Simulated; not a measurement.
# Band gap of Ge3H2 (hydrogen-terminated (001) film, symmetric dihydride, 6 layers) from density functionals to GW

Aim: the gap of Ge3H2 (hydrogen-terminated (001) film, symmetric dihydride, 6 layers) at several levels of theory on one structure, with the time that each takes.

Calculated with an electronic-structure code; density functionals, hybrids and G0W0, plane waves, PAW.

### Step 1. Starting point

The cell holds 10 atoms: 6 Ge and 4 H. Its edges and angles: a = 4.001 Å, b = 4.001 Å, c = 40.900 Å, α = 90.0°, β = 90.0°, γ = 90.0°. It derives from Ge. Vacuum lies along c.

The structure was relaxed with PBEsol (ions only). The runs that relaxed it are not among those shown. The Coulomb interaction is cut off across the vacuum.

### Step 2. PBEsol on the 6×6×1 mesh

Levels along a band path, at the cheap level, show where the edges lie and whether the meshes to come will hold them.

This step: DFT, PBEsol, plane waves, PAW; PAW set soft_1.

input.yaml reads:

```yaml
crystal:
  lattice:
    - [4.000810168, 0.0, 0.0]
    - [0.0, 4.000810168, 0.0]
    - [0.0, 0.0, 40.9]
  atoms:
    - { symbol: Ge, position: [0.0, 0.0, 0.4145041063] }
    - { symbol: Ge, position: [0.5, 0.0, 0.4482977143] }
    - { symbol: Ge, position: [0.5, 0.5, 0.4827847424] }
    - { symbol: Ge, position: [0.0, 0.5, 0.5172152576] }
    - { symbol: Ge, position: [0.0, 0.0, 0.5517022857] }
    - { symbol: Ge, position: [0.5, 0.0, 0.5854958937] }
    - { symbol: H, position: [0.0, 0.6953362577, 0.3916264296] }
    - { symbol: H, position: [1.0, 0.3046637423, 0.3916264296] }
    - { symbol: H, position: [0.5, 0.6953362577, 0.6083735704] }
    - { symbol: H, position: [0.5, 0.3046637423, 0.6083735704] }
  periodic: [true, true, false]
kpoints:
  mp_grid: { grid: [6, 6, 1] }
  band_path:
    path: [[0, 0, 0], [0.5, 0, 0], [0.5, 0.5, 0], [0, 0.5, 0], [0, 0, 0]]
    npoints: 10
hamiltonian:
  xc: pbesol
  pseudopotentials: { kind: paw, paw: { folder: soft_1 }, xc_functional: pbe }
scf:
  occupations: { method: fermi_dirac, width: 0.02 }
  n_extra_bands: 7
output:
  eigenvalues: true
  write_density: true
  write_potential: true
  elf: true
  volumetric_format: npy
```

Started as:

```bash
$ dft run input.yaml --threads 3 --pin off --max-ram 92160MiB --backend cuda --events-out ev --progress --plain --runs-dir out --devices 1 --max-vram 13GiB
```

Numbers of over 12 decimals in the logs are rounded to 6 here.

The log of the run:

```text
scf.n_extra_bands = 7 over 44 filled bands (N_el = 88.0): the run solves 51 bands
GPUs: using 1 of 1 available (devices: 1).
Engine: dft, x86_64-unknown-linux-gnu
Pseudopotentials: kind: paw
Pseudopotential: Ge, paw, valence charge 14, recommended cutoff 420 eV (normal), soft_1/Ge.paw
Pseudopotential: H, paw, valence charge 1, recommended cutoff 420 eV (normal), soft_1/H.paw
Functional definition: PBEsol
  exchange = pbesol_x
  correlation = pbesol_c
device memory: the entry about to start is reckoned to put 6.3 GiB on a device that reports 55.8 GiB free (of which the cap on the GPU budget leaves the run 13.0 GiB)
GPU FFT provider: cuFFT
GPU libraries: cuBLAS 13.8.2, cuFFT 12.4.0, cuSOLVER 12.3.4
Crystal: 10 atoms, lattice volume = 654.665 Å³
Basis set: ecut = 420 eV, 12809 PW (Γ)
Bands: 51, of which v1, the nominal top of the filled ones, is band 44 counted from 1 (43 counted from 0)
Symmetry: 8 space group operations
Space group: Pmma (ITA 51), of the structure as read, at distance tolerance 8.7e-5 Å
k-points: 16 of 36
Non-local potential: Ge, projectors of the file, l = 0: 2, l = 1: 2, l = 2: 3, l = 3: 1
Non-local potential: H, projectors of the file, l = 0: 2, l = 1: 1
PAW form: soft (Blöchl's): semilocal exchange-correlation on the pseudo side does not see the compensation charge
PAW frozen core: Ge, regenerated for the run's functional, and the local potential with it (the file was generated under x = pbe(κ = 0.804, μ = 0.219515), c = pbe(β = 0.066725))
PAW one-centre angular grid: Ge, 590 points (default); XC on 64 Gauss nodes
PAW one-centre angular grid: H, 110 points (default); XC on 64 Gauss nodes
Initial density: superposition of atomic densities (neutral atoms: chi_scale 0, normalization atom)
Initial wavefunctions: pseudopotential atomic-orbital guess
GPU buffer pool allocated for 209952 grid points (all kernels)
GPU transforms: local potential and band sums: pruned to the plane-wave sphere, on 27×27×288
Functional: x = pbesol(κ = 0.804, μ = 0.123457), c = pbesol(β = 0.046)
SCF iter   1: F=—  HF=-25583.366107 eV  |F-HF|=—  |Δ(HF+E_count)|=         —  Δρ=2.63e-2  dr2=3.84e0  ethr=3.10e-3  ⟨swp⟩=12.6  Hψ=3793  notcnv=0
preconditioner: auto → Resta (q_TF=auto, 1.953 Å⁻¹)  ε∞=1.4  [insulator: Δε(μ)=1.288 eV  Ē_g=21.342 eV  σ=0.020 eV  W_gap=1.00  n_scr=84 (ndim 8)  ℏωp=13.6 eV  f_vac=0.717  D(μ)=0.00/eV (n_scr^D=0)  ε∞_Penn≈1.4  vacuum switching on, ρ_ref=3.3e-2 e/Å³]
SCF iter   2: F=—  HF=-25582.485669 eV  |F-HF|=—  |Δ(HF+E_count)|=   8.80e-1  Δρ=1.11e-2  dr2=8.56e-1  ethr=3.10e-3  ⟨swp⟩=3.2  Hψ=1232  notcnv=0  defer=39
SCF iter   3: F=—  HF=-25582.605019 eV  |F-HF|=—  |Δ(HF+E_count)|=   1.19e-1  Δρ=5.30e-3  dr2=1.88e0  ethr=9.73e-4  ⟨swp⟩=5.2  Hψ=1546  notcnv=0  defer=38
SCF iter   4: F=—  HF=-25582.291181 eV  |F-HF|=—  |Δ(HF+E_count)|=   3.14e-1  Δρ=1.31e-3  dr2=8.90e-3  ethr=9.73e-4  ⟨swp⟩=3.9  Hψ=1253  notcnv=0  defer=40
SCF iter   5: F=—  HF=-25582.290252 eV  |F-HF|=—  |Δ(HF+E_count)|=   9.29e-4  Δρ=4.60e-4  dr2=6.24e-4  ethr=1.01e-5  ⟨swp⟩=3.4  Hψ=1316  notcnv=0  defer=40
SCF iter   6: F=—  HF=-25582.290570 eV  |F-HF|=—  |Δ(HF+E_count)|=   3.18e-4  Δρ=8.53e-5  dr2=3.23e-5  ethr=7.09e-7  ⟨swp⟩=3.6  Hψ=1696  notcnv=0  defer=40
SCF iter   7: F=—  HF=-25582.290814 eV  |F-HF|=—  |Δ(HF+E_count)|=   2.44e-4  Δρ=2.15e-5  dr2=2.49e-6  ethr=3.67e-8  ⟨swp⟩=2.6  Hψ=1518  notcnv=0  defer=40
SCF iter   8: F=—  HF=-25582.290815 eV  |F-HF|=—  |Δ(HF+E_count)|=   7.16e-7  Δρ=7.28e-6  dr2=2.69e-7  ethr=2.83e-9  ⟨swp⟩=3.0  Hψ=1649  notcnv=0  defer=40
SCF iter   9: F=-25582.290815 eV  HF=-25582.290815 eV  |F-HF|=3.79e-9  |Δ(HF+E_count)|=   3.15e-7  Δρ=1.43e-6  dr2=9.51e-9  ethr=1.14e-10  ⟨swp⟩=14.9  Hψ=3522  notcnv=0
SCF 1 converged in 9 iterations: F = -25582.290815 eV  dr2 = 9.51e-9
[...]
device memory: the entry about to start is reckoned to put 4.7 GiB on a device that reports 48.1 GiB free (of which the cap on the GPU budget leaves the run 13.0 GiB)
NSCF: frozen V_eff on 41 k-points
WARN: The output density's exchange-correlation potential varies sharply where the density is thin. Do not read a vacuum level from v_tot or v_xc, or from such a field of the output density. On a cell that repeats whose density bears no net charge and no dipole along the vacuum's axis use v_es (v_loc + v_h of the components); under efield.dipole_correction with no amplitude use v_es + v_field, which holds any externa [...]
SCF converged after 9 iterations
Free energy (F): -25582.290815 eV
Harris-Foulkes:  -25582.290815 eV  (|F-HF|=3.79e-9)
Internal energy: -25582.290815 eV  (E = F + TS)
E sigma→0 (E₀):  -25582.290815 eV
Fermi energy:    -4.128438 eV
--- Per-component energies (eV) ---
  E_band       = -1997.967774
  E_kinetic    = 610.480078
  E_local      = -332816.289123  (includes V_loc(G=0)·N_el)
  E_nonlocal   = 1322.497990
  E_hartree    = 165540.100432
  E_xc         = -460.351987
  E_vxc        = -434.991181  (∫ρ·V_xc dr)
  E_paw        = -11840.467770  (= ΣΔE_a)
  E_vpaw       = -1759.868470  (= ΣTr[D̂ρ^β])
  E_aug_tail   = -0.003594  (compensation charges beyond the density's cutoff)
  E_ewald      = 152056.235533
  E_core_change = 5.507627  (= ΣΔE_core)
  E_smearing   = -0.000000  (= −TS)
  E_closure    = 0.000000  (closes the sum)
  Σ components = -25582.290815   (vs F -25582.290815, Δ=0.00e0)
--- Band table (eV; the first three rows and the last of 16) ---
  k-point 0: bands = [... 40 lower, -5.9854, -5.8774, -4.7613, -4.7482, -3.5188, -3.2591, -3.0565, -2.3413, ... 3 higher]
  k-point 1: bands = [... 40 lower, -6.1971, -5.8714, -5.2655, -4.8010, -3.0322, -2.8165, -2.6678, -1.6471 (-1.6471°), ... 3 higher]
  k-point 2: bands = [... 40 lower, -6.2202, -5.8187, -5.6178, -5.0284, -3.0921, -2.9290, -2.4593, -1.0166, ... 3 higher]
  k-point 15: bands = [... 40 lower, -7.6320, -7.6320, -7.2651, -7.2651, -2.8043, -2.8043, -2.1822, -2.1822, ... 3 higher]
  ° read free of the cell's end (the report's vacuum.weakly_bound_levels)
```

Elapsed: 17 s, on 1 × NVIDIA H100 80GB HBM3 (shared by 6 runs) with 3 threads of AMD EPYC 7R13 (Zen 3), shared host; peak memory 1.2 GiB.

Numbers from this step:

* filled bands: 44
* gap: 1.229 eV
* valence top at: Γ
* conduction bottom at: Γ
* least direct gap: 1.229 eV
* cell height: 40.9 Å
* thickness between outer atoms: 8.865 Å
* ionisation potential (top face): 4.748 eV
* electron affinity (top face): 3.519 eV

The gap is direct, at Γ.

### Step 3. PBEsol+SOC on the 6×6×1 mesh

Spin-orbit coupling can split or shift the edges; a non-collinear run measures by how much.

This step: DFT, PBEsol with spin-orbit coupling, plane waves, PAW; PAW set soft_1.

Edit input.yaml of step 2 so:

```diff
@@ -20,15 +20,14 @@
   band_path:
-    path: [[0, 0, 0], [0.5, 0, 0], [0.5, 0.5, 0], [0, 0.5, 0], [0, 0, 0]]
-    npoints: 10
+    path: [[0.0, 0.0, 0.0], [0.5, 0.0, 0.0], [0.5, 0.5, 0.0], [0.0, 0.5, 0.0]]
+    npoints: 1
 hamiltonian:
   xc: pbesol
-  pseudopotentials: { kind: paw, paw: { folder: soft_1 }, xc_functional: pbe }
+  pseudopotentials: { kind: paw_fr, paw: { folder: soft_1 }, xc_functional: pbe }
 scf:
   occupations: { method: fermi_dirac, width: 0.02 }
-  n_extra_bands: 7
+  n_extra_bands: 14
+magnetization:
+  noncollinear: true
+  spin_orbit: true
 output:
   eigenvalues: true
-  write_density: true
-  write_potential: true
-  elf: true
-  volumetric_format: npy
```

The log of the run:

```text
[...]
GPUs: using 1 of 1 available (devices: 1).
[...]
non-collinear run that drives no moment, with spin-orbit: no starting moment large enough to seed its density (crystal.atoms[].spin), no starting occupations that ask for one, no magnetisation constraint and no magnetic field, so the semilocal B_xc is pinned to zero
[...]
GPU FFT provider: cuFFT
GPU libraries: cuBLAS 13.8.2, cuFFT 12.4.0, cuSOLVER 12.3.4
Crystal: 10 atoms, lattice volume = 654.665 Å³
Basis set: ecut = 420 eV, 12809 PW (Γ)
Bands: 102, of which v1, the nominal top of the filled ones, is band 88 counted from 1 (87 counted from 0)
Symmetry: 8 space group operations + 8 with time reversal
[...]
k-points: 16 of 36
Projection manifold: j_resolved (fully-relativistic pseudo-atomic orbitals)
[...]
GPU buffer pool allocated for 209952 grid points (all kernels)
[...]
site 6: m = (+0.0000, +0.0000, +0.0000) μB, |m| = 0.0000 μB  (R = 0.63 Å)
  site 7: m = (+0.0000, +0.0000, +0.0000) μB, |m| = 0.0000 μB  (R = 0.63 Å)
  site 8: m = (+0.0000, +0.0000, +0.0000) μB, |m| = 0.0000 μB  (R = 0.63 Å)
  site 9: m = (+0.0000, +0.0000, +0.0000) μB, |m| = 0.0000 μB  (R = 0.63 Å)
Free energy (F): -25582.855930 eV
[...]
Internal energy: -25582.855930 eV  (E = F + TS)
E sigma→0 (E₀):  -25582.855930 eV
Fermi energy:    -4.096950 eV
[...]
--- Band table (eV; the first three rows and the last of 16) ---
  k-point 0: bands = [... 84 lower, -4.8269, -4.8269, -4.6772, -4.6772, -3.5164, -3.5164, -3.2575, -3.2575, ... 10 higher]
  k-point 1: bands = [... 84 lower, -5.2735, -5.2735, -4.7896, -4.7896, -3.0311, -3.0311, -2.8165, -2.8165, ... 10 higher]
  k-point 2: bands = [... 84 lower, -5.6055, -5.6055, -5.0227, -5.0227, -3.0913, -3.0913, -2.9280, -2.9280, ... 10 higher]
  k-point 15: bands = [... 84 lower, -7.2659, -7.2659, -7.2659, -7.2659, -2.8029, -2.8029, -2.8029, -2.8029, ... 10 higher]
  ° read free of the cell's end (the report's vacuum.weakly_bound_levels)
[key lines of the parts left out:]
SCF converged after 9 iterations
Magnetization: |M| = 0.0000 μB,  M = (+0.0000, +0.0000, +0.0000) μB
```

The job ended after 11 s (1 × NVIDIA H100 80GB HBM3 (shared by 6 runs) with 3 threads; peak memory 1.2 GiB).

This step gave:

* gap: 1.161 eV
* valence top at: Γ
* conduction bottom at: Γ
* least direct gap: 1.161 eV
* cell height: 40.9 Å
* thickness between outer atoms: 8.865 Å
* ionisation potential (top face): 4.677 eV
* electron affinity (top face): 3.516 eV

The gap stands −0.07 eV against PBEsol.

### Step 4. HSE06 on the 6×6×1 mesh

The screened hybrid is the usual rung above semilocal functionals: a quarter of exact exchange, cut off beyond a few ångström.

This step: DFT, HSE06, plane waves, PAW; PAW set soft_1.

Edit input.yaml of step 3 so:

```diff
@@ -23,10 +23,7 @@
 hamiltonian:
-  xc: pbesol
-  pseudopotentials: { kind: paw_fr, paw: { folder: soft_1 }, xc_functional: pbe }
+  xc: hse06
+  pseudopotentials: { kind: paw, paw: { folder: soft_1 } }
 scf:
-  occupations: { method: fermi_dirac, width: 0.02 }
-  n_extra_bands: 14
-magnetization:
-  noncollinear: true
-  spin_orbit: true
+  occupations: { method: fixed }
+  n_extra_bands: 7
 output:
```

The log of the run:

```text
[...]
GPUs: using 1 of 1 available (devices: 1).
[...]
davidson cushion auto → on  (no smearing: the cushion is to keep the highest requested band from converging to the state above it; pin scf.eigensolver.cushion to override)
[...]
GPU FFT provider: cuFFT
GPU libraries: cuBLAS 13.8.2, cuFFT 12.4.0, cuSOLVER 12.3.4
Crystal: 10 atoms, lattice volume = 654.665 Å³
Basis set: ecut = 420 eV, 12809 PW (Γ)
[...]
k-point 0: bands = [... 40 lower, -6.4541, -6.2655, -5.1829, -5.1199, -3.1311, -2.9798, -2.6290, -1.9855, ... 3 higher]
  k-point 1: bands = [... 40 lower, -6.6451, -6.3328, -5.7078, -5.1682, -2.7271, -2.4700, -2.2381, -1.2610, ... 3 higher]
  k-point 2: bands = [... 40 lower, -6.7240, -6.3080, -6.0650, -5.4244, -2.7124, -2.5736, -2.0569, -0.6194, ... 3 higher]
  k-point 15: bands = [... 40 lower, -8.2469, -8.2469, -7.8993, -7.8993, -2.4818, -2.4818, -1.8259, -1.8259, ... 3 higher]
  the weakly bound empty levels are not read free of the cell's end (exact_exchange)
[key lines of the parts left out:]
Free energy (F): -25837.569151 eV
Fermi energy:    -5.119917 eV
```

It took 66 s on 1 × NVIDIA H100 80GB HBM3 (shared by 6 runs) with 3 threads; peak memory 2.1 GiB; 85 s of CPU time.

Numbers from this step:

```
gap                             : 1.989 eV
valence top at                  : Γ
conduction bottom at            : Γ
least direct gap                : 1.989 eV
ionisation potential (top face) : 5.120 eV
electron affinity (top face)    : 3.131 eV
```

The gap stands +0.76 eV against PBEsol.

### Step 5. G0W0@PBEsol, 4×4×1 mesh, 965 empty bands, screening to 75 eV, PAW set soft_1 files

Now the one-shot GW correction: screening in the RPA, then the self-energy of the levels asked for. This step takes PAW set soft_1 files.

This step: G0W0 on PBEsol, plane waves, PAW; PAW set soft_1.

Edit input.yaml of step 4 so:

```diff
@@ -18,13 +18,14 @@
 kpoints:
-  mp_grid: { grid: [6, 6, 1] }
-  band_path:
-    path: [[0.0, 0.0, 0.0], [0.5, 0.0, 0.0], [0.5, 0.5, 0.0], [0.0, 0.5, 0.0]]
-    npoints: 1
+  mp_grid: { grid: [4, 4, 1] }
 hamiltonian:
-  xc: hse06
-  pseudopotentials: { kind: paw, paw: { folder: soft_1 } }
+  xc: pbesol
+  pseudopotentials: { kind: paw, paw: { folder: soft_1 }, xc_functional: pbe }
 scf:
   occupations: { method: fixed }
-  n_extra_bands: 7
-output:
-  eigenvalues: true
+  convergence: { dr2_threshold: 1.0e-10 }
+gw:
+  n_empty_bands: 965
+  ecut_chi: 75.0
+  qp_bands: [v3, c3]
+  qp_kpoints: band_edges
+  screening: { model: contour_deformation }
```

The log of the run:

```text
GPUs: using 1 of 1 available (devices: 1).
[...]
GPU FFT provider: cuFFT
GPU libraries: cuBLAS 13.8.2, cuFFT 12.4.0, cuSOLVER 12.3.4
Crystal: 10 atoms, lattice volume = 654.665 Å³
Basis set: ecut = 420 eV, 12809 PW (Γ)
Bands: 54, of which v1, the nominal top of the filled ones, is band 44 counted from 1 (43 counted from 0)
[... 1 set-up line as in the run before ...]
[...]
k-points: 9 of 16
[...]
1    43     -5.3483   -15.2930     1.2512   -13.6419  0.7313    -5.7542    -5.7482  root
[...]
8    44     -7.2345   -15.1816     2.0437   -12.6339  0.7052    -7.7510    -7.7385  root
     8    45     -2.7729    -6.8273    -3.6023   -10.6402  0.7464    -2.5608    -2.5623  root
     8    46     -2.7729    -6.8273    -3.6023   -10.6402  0.7464    -2.5608    -2.5623  root
     8    47     -2.1497    -7.3705    -3.7174   -11.3417  0.7434    -1.8936    -1.8959  root
[key lines of the parts left out:]
SCF converged after 11 iterations
Free energy (F): -25582.070505 eV
Fermi energy:    -4.710460 eV
```

Run time: 55 s. Hardware: 1 × NVIDIA H100 80GB HBM3 (shared by 6 runs) with 3 threads; peak memory 4.9 GiB; 91 s of CPU time.

This step gave:

| Item | Value |
| --- | --- |
| bands summed | 1009 |
| plane waves in the screening matrix | 925 |
| G0W0 gap on the mesh | 2.019 eV |
| k of the valence top | 0, 0, 0 |
| k of the conduction bottom | 0, 0, 0 |
| starting gap on the mesh | 1.222 eV |
| least direct G0W0 gap on the computed points | 2.019 eV |

The gap on the mesh goes from 1.22 eV to 2.02 eV, a correction of +0.80 eV. Between the two edge states, bare exchange in place of the xc potential would open the gap by 5.28 eV, and correlation takes back 4.50 eV.

### Step 6. Gap and cost by level

Times are wall times on 1 × NVIDIA H100 80GB HBM3 (shared by 6 runs) with 3 threads of AMD EPYC 7R13 (Zen 3), shared host, good to a factor of about two. G0W0 rows are gaps on the mesh, lowered by the amount that the mesh misses the start's edges, a rough step that assumes the same correction there, and left as they are where G0W0 moved an edge. Each GW time includes its own self-consistent start, and the row with a band path holds that path's cost.

```
      level   mesh  empty bands, cutoff  gap (eV)  least direct gap (eV)  time
     PBEsol  6×6×1                    -      1.23                   1.23  17 s
 PBEsol+SOC  6×6×1                    -      1.16                   1.16  11 s
      HSE06  6×6×1                    -      1.99                   1.99  66 s
G0W0@PBEsol  4×4×1           965, 75 eV      2.02                      -  55 s
```

### Step 7. Results

```yaml
pbesol: 1.23 eV
pbesol_soc: 1.16 eV
hse06: 1.99 eV
g0w0_pbesol: 2.02 eV (1009 bands)
how_g0w0_is_read: gap on the mesh, lowered by the amount that the mesh misses the start's edges, a rough step that assumes the same correction there
known_limits: not at the basis limit; coarse mesh for a sheet; no spin-orbit coupling
```

In words: The lowest rung within 0.25 eV of G0W0@PBEsol is HSE06 (1.99 eV). Of the functionals, HSE06 lies nearest G0W0@PBEsol (−0.03 eV). Spin-orbit coupling changes the PBEsol gap by −0.07 eV; only rows marked SOC hold it. Bands and cutoff are finite, so the gap is not at the basis limit. The miss can reach some tenths of an eV and take either sign; the mesh is an error of its own. In a film the band edges may be surface states, so its gap need not approach the bulk's. At these cutoffs the gaps of films stand short of the band limit, often by tenths of an eV, while the trend with thickness is less touched. The mesh in the plane is coarse for a sheet; gap and any exciton binding can still move on denser ones.

[Paths, hosts, dates, memory and timing lines, banners, echoed tables and standing remarks are left out of the program output.]

[Logs are printed without paths, hosts, clocks, repeated set-up lines and the standing remarks that a program may print on its own settings, such as how far it seeks lower states.]

[Runs of the session that timed out or met a known fault of the program may be left out.]

[Cells called generated may have been cut or substituted from an entry of the Crystallography Open Database or the Materials Project.]

[Hosts, paths, dates, database ids (printed as entryN), source tags and the programs' standing remarks are cut or masked in the printed files.]
